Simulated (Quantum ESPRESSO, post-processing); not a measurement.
# 2H-MoSe2, 2 layers, AA' stacking against a metal electrode: a series in the charge of the slab, part 3 of 3

Wanted: a table for 2H-MoSe2, 2 layers, AA' stacking against a metal electrode against the charge of the slab, and what can be fitted to it.

Quantum ESPRESSO 7.5; plane-wave DFT, PBE, GBRV ultrasoft pseudopotentials.

So far. Step 5 (Ground state, -1.5 ×10¹³ e/cm²): Inside the slab this potential holds the local part of the pseudopotentials, which can be repulsive at the nuclei; only its value in the vacuum has a meaning of its own.

## 6. Self-consistent run, -3 ×10¹³ e/cm²

Input file m0.esm.in:

```
&control
  prefix = 'm0.esm'
  outdir = './out'
  pseudo_dir = './pseudo'
  calculation = 'scf'
  tprnfor = .true.
/
&system
  ibrav = 0
  nat = 6
  ntyp = 2
  ecutwfc = 40
  ecutrho = 200
  occupations = 'smearing'
  smearing = 'fd'
  degauss = 0.004
  assume_isolated = 'esm'
  esm_bc = 'bc3'
  tot_charge = -0.02864
/
&electrons
  conv_thr = 1e-08
  mixing_beta = 0.4
  electron_maxstep = 120
  mixing_mode = 'plain'
  startingpot = 'file'
/
ATOMIC_SPECIES
  Se  78.9710  se_pbe_v1.uspp.F.UPF
  Mo  95.9500  mo_pbe_v1.uspp.F.UPF
CELL_PARAMETERS angstrom
  3.28189306900000 0.00000000000000 0.00000000000000
  -1.64094653400000 2.84220277000000 0.00000000000000
  0.00000000000000 0.00000000000000 26.26212734700000
ATOMIC_POSITIONS crystal
  Se  0.333333333300 0.666666666700 -0.110009354311
  Mo  0.000000000000 0.000000000000 -0.046269347611
  Se  0.333333333300 0.666666666700 0.017475498889
  Se  0.000000000000 0.000000000000 0.134835086889
  Mo  0.333333333300 0.666666666700 0.198579933389
  Se  0.000000000000 0.000000000000 0.262319940089
K_POINTS automatic
  24 24 1 0 0 0
```

Launch:

```console
$ cp -r out/m1.esm.save out/m0.esm.save
$ OMP_NUM_THREADS=1 mpirun -n 4 pw.x -nk 4 -in m0.esm.in > m0.esm.out
```

What it wrote:

```text
[banner, memory and clock lines left out]
Program PWSCF v.7.5 starts
[...]
Message from routine setup:
[...]
number of electrons       =        52.03
     number of Kohn-Sham states=           31
     kinetic-energy cutoff     =      40.0000  Ry
     charge density cutoff     =     200.0000  Ry
[...]
number of k points=    61  Fermi-Dirac smearing, width (Ry)=  0.0040
[...]
Dense  grid:    78643 G-vectors     FFT dimensions: (  27,  27, 225)
[...]
The initial density is read from file :
[...]
negative rho (up, down):  2.852E-03 0.000E+00
     Starting wfcs are   42 randomized atomic wfcs
[...]
negative rho (up, down):  2.803E-03 0.000E+00
[...]
estimated scf accuracy    <       0.05077795 Ry
[...]
negative rho (up, down):  2.876E-03 0.000E+00
[...]
estimated scf accuracy    <      31.14794634 Ry
[...]
negative rho (up, down):  2.828E-03 0.000E+00
[...]
estimated scf accuracy    <       0.17638334 Ry
[...]
negative rho (up, down):  2.808E-03 0.000E+00
[...]
estimated scf accuracy    <       0.00792387 Ry
[...]
negative rho (up, down):  2.796E-03 0.000E+00
[...]
estimated scf accuracy    <       0.00918736 Ry
[...]
negative rho (up, down):  2.781E-03 0.000E+00
[...]
estimated scf accuracy    <       0.00816865 Ry
[...]
negative rho (up, down):  2.779E-03 0.000E+00
[...]
estimated scf accuracy    <       0.00613080 Ry
[...]
negative rho (up, down):  2.780E-03 0.000E+00
[...]
estimated scf accuracy    <       0.00482167 Ry
[...]
negative rho (up, down):  2.778E-03 0.000E+00
[...]
estimated scf accuracy    <       0.00412054 Ry
[...]
negative rho (up, down):  2.775E-03 0.000E+00
[...]
estimated scf accuracy    <       0.00440394 Ry
[...]
negative rho (up, down):  2.800E-03 0.000E+00
[...]
estimated scf accuracy    <       0.00493988 Ry
[...]
negative rho (up, down):  2.799E-03 0.000E+00
[...]
estimated scf accuracy    <       0.00113604 Ry
[...]
negative rho (up, down):  2.802E-03 0.000E+00
[...]
estimated scf accuracy    <       0.00119151 Ry
[...]
negative rho (up, down):  2.782E-03 0.000E+00
[...]
estimated scf accuracy    <       0.00142390 Ry
[...]
negative rho (up, down):  2.792E-03 0.000E+00
[...]
estimated scf accuracy    <       0.00042353 Ry
[...]
negative rho (up, down):  2.791E-03 0.000E+00
[...]
estimated scf accuracy    <       0.00080313 Ry
[...]
negative rho (up, down):  2.793E-03 0.000E+00
[...]
estimated scf accuracy    <       0.00053991 Ry
[...]
negative rho (up, down):  2.794E-03 0.000E+00
[...]
estimated scf accuracy    <       0.00007015 Ry
[...]
negative rho (up, down):  2.793E-03 0.000E+00
[...]
estimated scf accuracy    <       0.00005567 Ry
[...]
negative rho (up, down):  2.790E-03 0.000E+00
[...]
estimated scf accuracy    <       0.00004549 Ry
[...]
negative rho (up, down):  2.790E-03 0.000E+00
[...]
estimated scf accuracy    <       0.00006433 Ry
[...]
negative rho (up, down):  2.790E-03 0.000E+00
[...]
estimated scf accuracy    <       0.00000311 Ry
[...]
negative rho (up, down):  2.791E-03 0.000E+00
[...]
estimated scf accuracy    <       0.00000292 Ry
[...]
negative rho (up, down):  2.792E-03 0.000E+00
[...]
estimated scf accuracy    <       0.00000120 Ry
[...]
negative rho (up, down):  2.791E-03 0.000E+00
[...]
estimated scf accuracy    <       0.00000009 Ry
[...]
negative rho (up, down):  2.791E-03 0.000E+00
[...]
estimated scf accuracy    <       0.00000004 Ry
[...]
negative rho (up, down):  2.791E-03 0.000E+00
[...]
estimated scf accuracy    <       0.00000001 Ry
[...]
negative rho (up, down):  2.791E-03 0.000E+00
[...]
the Fermi energy is    -1.1429 ev
!    total energy              =    -453.38951256 Ry
     estimated scf accuracy    <          6.1E-09 Ry
     smearing contrib. (-TS)   =      -0.00038515 Ry
     internal energy E=F+TS    =    -453.38912741 Ry
[...]
one-electron contribution =  -35416.01470962 Ry
     hartree contribution      =   17706.38227241 Ry
     xc contribution           =    -157.72800618 Ry
     ewald contribution        =   17413.97131598 Ry
     convergence has been achieved in  28 iterations
     negative rho (up, down):  2.791E-03 0.000E+00
[...]
Total force =     0.008700     Total SCF correction =     0.000267
[...]
```

The job ended after 4.9 min (4 MPI ranks of Arm Neoverse V1, shared host; peak memory 0.79 GiB).

This step gave:

- Fermi energy: -1.143 eV
- vacuum line at the lower end of the cell, over the Fermi level: 4.099 eV
- slope of the potential above: -0.5554 eV/Å
- vacuum line at the upper end of the cell, over the Fermi level: 1.143 eV

Inside the slab this potential holds the local part of the pseudopotentials, which can be repulsive at the nuclei; only its value in the vacuum has a meaning of its own.

## 7. The series side by side

The series in one table:

| the charge of the slab (positive: electrons removed) | electrode's level over the Fermi level (eV) | far face's level over the Fermi level (eV) | field in the gap (eV/Å) |
| --- | --- | --- | --- |
| -3 ×10¹³ e/cm² | 1.143 | 4.099 | -0.5554 |
| -1.5 ×10¹³ e/cm² | 2.593 | 4.09 | -0.2777 |
| 0 ×10¹³ e/cm² | 4.541 | 4.542 | 3.163e-05 |
| 1 ×10¹³ e/cm² | 6.01 | 5 | 0.1853 |
| 2 ×10¹³ e/cm² | 7.032 | 5.014 | 0.3703 |
| 3 ×10¹³ e/cm² | 8.036 | 5.023 | 0.5555 |
| 4.5 ×10¹³ e/cm² | 9.525 | 5.029 | 0.8333 |
| 6 ×10¹³ e/cm² | 11.01 | 5.026 | 1.111 |
| 7 ×10¹³ e/cm² | 11.99 | 5.027 | 1.296 |
| 8 ×10¹³ e/cm² | 12.98 | 5.023 | 1.481 |

## 8. The arithmetic

Last interval: C = Δσ/ΔV = 0.00102 e/Å² / 0.988 V × 1602 = 1.66 µF/cm².

## 9. Summary of results

| Property | Result |
| --- | --- |
| mean capacitance at positive charge | 1.57 μF/cm² |
| effective gap ε₀/C | 5.64 Å |
| top atoms to electrode | 6.24 Å |

**Reading.** The series holds 10 members; mean capacitance at positive charge: 1.57 μF/cm²; effective gap ε₀/C: 5.64 Å; top atoms to electrode: 6.24 Å (PBE, GBRV ultrasoft). Interval by interval C lies between 1.12 and 1.70 µF/cm², least between 0 and 1×10¹³ e/cm², where the slab has few states at the Fermi level. The far face's level moves by 0.94 eV over the series, so the slab's own states take part of the voltage. The labels count charge on the starting cell; on the relaxed cell the densities are 1.024 times as large. Vacuum fills the gap; ions don't answer the charge; added electrons can spill towards the electrode at the most negative charges.

[Logs are printed without paths, hosts, clocks, repeated set-up lines and the standing remarks that a program may print on its own settings, such as how far it seeks lower states.]

[Hosts, paths, dates, database ids (printed as entryN), source tags and the programs' standing remarks are cut or masked in the printed files.]

[Maps of the electrostatic potential energy from the unnamed code leave out the sawtooth potential of an applied field or a dipole correction, so their vacuum need not be flat; planar profiles and work functions include it.]
